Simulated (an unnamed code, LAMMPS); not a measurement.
# Molecular dynamics of a frame of liquid 50SiO2-23Al2O3-12ZnO-12Li2O-4CoO (mol %) from 3000 K, run at 300 K (86 atoms), part 2 of 3

Aim: follow a frame of liquid 50SiO2-23Al2O3-12ZnO-12Li2O-4CoO (mol %) from 3000 K, run at 300 K (86 atoms) for a short time with forces from DFT, then look at structure and electrons in the last frame.

unnamed code; Kohn-Sham DFT, PBE, PAW (set soft_2), plane waves.

The cell: 13 Si, 12 Al, 3 Zn, 6 Li, 1 Co and 51 O. The starting topology of bonds comes from the classical model. The cell was made at 3000 K but the dynamics is set to 300 K: the trajectory isn't one at 3000 K. Without a Hubbard term or exact exchange, open shells on Co are likely too delocalised. Sampling is at Γ alone, for a cell whose shortest periodic width is 10 Å.

So far. Step 3 (Dynamics started at 300 K): Mean square displacement from the first frame to the last: Si 0.13 Å², Al 0.35 Å², Zn 0.11 Å², Li 0.72 Å², Co 0.061 Å², O 0.29 Å².

### Step 3. Dynamics started at 300 K (continued)

Mean square displacement against time lag:

```
time lag (fs)  Al (Å²)  Co (Å²)  Li (Å²)   O (Å²)  Si (Å²)  Zn (Å²)
          1.0   1.8e-4   2.3e-5   3.9e-4   2.4e-4   1.7e-4   3.8e-5
          2.0   7.4e-4   9.2e-5  0.00158   9.7e-4   6.7e-4   1.5e-4
          3.0  0.00167   2.1e-4  0.00358  0.00218  0.00150   3.4e-4
          6.0  0.00673   8.6e-4   0.0144  0.00866  0.00597  0.00137
          7.0  0.00917  0.00117   0.0196   0.0117  0.00807  0.00186
          9.0   0.0151  0.00195   0.0324   0.0190   0.0130  0.00305
         10.0   0.0187  0.00241   0.0399   0.0232   0.0158  0.00376
         11.0   0.0225  0.00293   0.0481   0.0277   0.0188  0.00453
         14.0   0.0360  0.00474   0.0768   0.0425   0.0284  0.00725
         15.0   0.0410  0.00543   0.0876   0.0477   0.0316  0.00829
         17.0   0.0519  0.00693    0.111   0.0585   0.0381   0.0106
         18.0   0.0576  0.00774    0.123   0.0640   0.0413   0.0118
         19.0   0.0636  0.00858    0.136   0.0695   0.0443   0.0131
         22.0   0.0826   0.0113    0.176   0.0860   0.0526   0.0172
         23.0   0.0893   0.0123    0.190   0.0914   0.0550   0.0187
         25.0    0.103   0.0143    0.218    0.102   0.0592   0.0219
         26.0    0.110   0.0154    0.232    0.107   0.0611   0.0235
         27.0    0.117   0.0165    0.247    0.113   0.0628   0.0252
         30.0    0.138   0.0198    0.290    0.129   0.0669   0.0305
         31.0    0.146   0.0210    0.304    0.134   0.0681   0.0324
         33.0    0.160   0.0234    0.332    0.144   0.0702   0.0362
```

Over the second half of 65 fs the temperature averages 1543 K, falling from about 1714 to 1376 K (means over the first and last quarter of that half). The conserved energy stays within 0.82 meV/atom, peak to peak. From first frame to last Li has the largest mean square displacement, 0.72 Å² at the end; the farthest move is 1.26 Å. The mean temperature of 1543 K lies well off the 300 K of the input, so the thermostat hasn't yet brought the run to equilibrium. The run spans 0.07 ps, too short for its means to be equilibrium values.

### Step 4. Local order late in the run

The g(r) is a mean over the second half; what follows it is taken at the last frame.

Density 2.77 g/cm³, 12.54 Å³ an atom.

Mean of 18 frames. g(r), total and by pair (bins of 0.2 Å):

```
r (Å)  total   O-O  O-Si  O-Al  O-Li  O-Zn  O-Co
 1.40   0.03  0.00  0.17  0.00  0.00  0.00  0.00
 1.60   1.58  0.00  7.58  1.27  0.24  0.00  0.00
 1.80   1.77  0.00  3.65  5.78  1.40  1.08  0.00
 2.00   0.92  0.00  0.34  2.68  3.26  2.60  2.67
 2.20   0.44  0.06  0.14  0.62  1.69  1.70  3.83
 2.40   0.43  0.74  0.12  0.12  0.48  1.09  0.41
 2.60   1.06  2.04  0.16  0.25  0.85  1.12  1.57
 2.80   1.12  2.31  0.24  0.34  0.53  0.22  0.00
 3.00   1.04  1.67  0.28  0.46  0.75  0.31  0.00
 3.20   1.13  1.36  0.58  0.51  0.30  0.92  0.23
 3.40   1.08  0.98  0.85  0.91  0.76  1.31  2.15
 3.60   0.99  0.73  1.41  0.91  1.01  1.26  1.56
 3.80   0.93  0.66  1.31  1.14  1.15  1.48  0.42
 4.00   0.93  0.57  1.29  1.42  1.14  0.85  0.52
 4.20   1.07  0.65  1.71  1.41  1.16  1.42  1.61
 4.40   1.04  0.72  1.52  1.24  1.33  0.92  0.80
 4.60   1.02  0.87  1.00  1.34  1.40  1.25  1.52
 4.80   1.02  1.21  0.91  0.97  0.98  1.09  1.35
 5.00   1.02  1.25  0.68  0.88  0.90  1.02  1.05
```

Bonds by pair of elements; cutoffs follow the first minimum of g(r), held within bounds set by covalent radii, and pairs that aren't listed don't count as bonded:

```
pair A-B  cutoff (Å)  bonds  mean length (Å)  spread (Å)  shortest (Å)  B about A  A about B
    O-Si        2.16     52             1.69       0.106          1.49       1.02          4
    O-Al        2.43     51             1.86       0.165          1.55          1       4.25
    O-Li        2.43     21             2.06       0.149          1.80      0.412        3.5
    O-Zn         2.5     10             2.12       0.192          1.81      0.196       3.33
    O-Co        2.43      4             2.09       0.129          1.93      0.078          4
```

The cutoff for O-Zn falls short of the minimum of g(r), so counts run low and odd coordinations can be artefacts.

How many atoms have how many bonded neighbours:

```
element  mean   2   3   4  5
     Al  4.25   0   0   9  3
     Co     4   0   0   1  0
     Li   3.5   1   1   4  0
      O  2.71  18  30   3  0
     Si     4   0   1  11  1
     Zn  3.33   0   2   1  0
```

Bond angles, per cent of each kind in bins of 5°:

```
angle (°)  O-Al-O  O-Si-O  Al-O-Si  O-Li-O  Li-O-Si
    65–70     2.4     0.0      0.0     3.6      0.0
    70–75     2.4     0.0      0.0     3.6      0.0
    75–80     2.4     1.3      0.0    10.7      5.9
    80–85     5.9     2.5      2.6     0.0      0.0
    85–90     7.1     5.1      2.6    10.7      5.9
    90–95     7.1     6.3      2.6     0.0      5.9
   95–100    10.7    12.7      5.3     7.1      0.0
  100–105    10.7    11.4      7.9    10.7      5.9
  105–110     5.9    13.9      7.9     7.1     11.8
  110–115    16.7    15.2      2.6    10.7      5.9
  115–120     8.3    13.9      7.9     3.6     11.8
  120–125     5.9     7.6     10.5     7.1      5.9
  125–130     4.8     3.8      7.9     0.0      0.0
  130–135     1.2     1.3     10.5     0.0     17.6
  135–140     2.4     2.5      2.6     3.6      5.9
  140–145     0.0     0.0      2.6     3.6      5.9
  145–150     1.2     0.0      2.6     3.6      5.9
  150–155     1.2     0.0      5.3     0.0      0.0
  155–160     0.0     2.5      7.9     7.1      0.0
  160–165     1.2     0.0     10.5     7.1      0.0
  165–170     0.0     0.0      0.0     0.0      0.0
  170–175     1.2     0.0      0.0     0.0      5.9
  175–180     1.2     0.0      0.0     0.0      0.0
```

Bond angles (no mean is given where the spread exceeds 20°):

```
  angle  count  mean (°)  spread (°)
 O-Al-O     84         -           -
 O-Si-O     79       109          15
Al-O-Si     38         -           -
 O-Li-O     28         -           -
Li-O-Si     17         -           -
```

Oxygen atoms by the number of network formers (Si, P, Ge, B, Al, As, Ga) bound to them:

```
network formers bound to O  O atoms  per cent
                         0        0         0
                         1        9      17.6
                         2       32      62.7
                         3       10      19.6
```

Network units: each former by its oxygen neighbours and how many of them bridge to another former:

```
former  O neighbours  bridging O  atoms
    Si             3           1      1
    Si             4           2      1
    Si             4           3      3
    Si             4           4      7
    Si             5           5      1
    Al             4           3      2
    Al             4           4      7
    Al             5           5      3
```

Bond length by coordination (bonds to H left out):

```
element  coordination  atoms  mean bond length (Å)
     Al             4      9                  1.82
     Al             5      3                  1.94
     Li             2      1                  1.87
     Li             3      1                  2.01
     Li             4      4                  2.10
      O             2     18                  1.71
      O             3     30                  1.89
      O             4      3                  1.97
     Si             3      1                  1.60
     Si             4     11                  1.69
     Si             5      1                  1.76
     Zn             3      2                  2.10
     Zn             4      1                  2.15
```

Rings of the network by King's shortest-path rule, up to 12 atoms, one path for each pair of neighbours; H, halogens, alkali and alkaline-earth atoms are left out, and the last column divides by all other atoms, bonded or not:

```
ring size (atoms)  rings  per network atom
                4      7             0.088
                6      8               0.1
                8     19             0.238
               10     26             0.325
               12     25             0.312
```

Counting bonds to Si and Al alone, not to Co and Zn, 63 % of the oxygens join two of these atoms and 18 % one; 20 % join three. The commonest Si unit has 4 oxygens, 4 of them shared with other formers (7 of 13 atoms). Rings of 10 atoms are the most common (31 % of those counted); sizes run from 4 to 12, where the search stops.

Cost of the run (unnamed code, dynamics of 65 steps, PBE, spin-polarised, Li6Al12Zn3CoSi13O51, 86 atoms, k-mesh 1×1×1, cutoff 420 eV): 23 min of wall time on 4 threads of Arm Neoverse V1, shared host.

(Part 2 of 3 ends here.)

[Logs are printed without paths, hosts, clocks, repeated set-up lines and the standing remarks that a program may print on its own settings, such as how far it seeks lower states.]

[Hosts, paths, dates, database ids (printed as entryN), source tags and the programs' standing remarks are cut or masked in the printed files.]
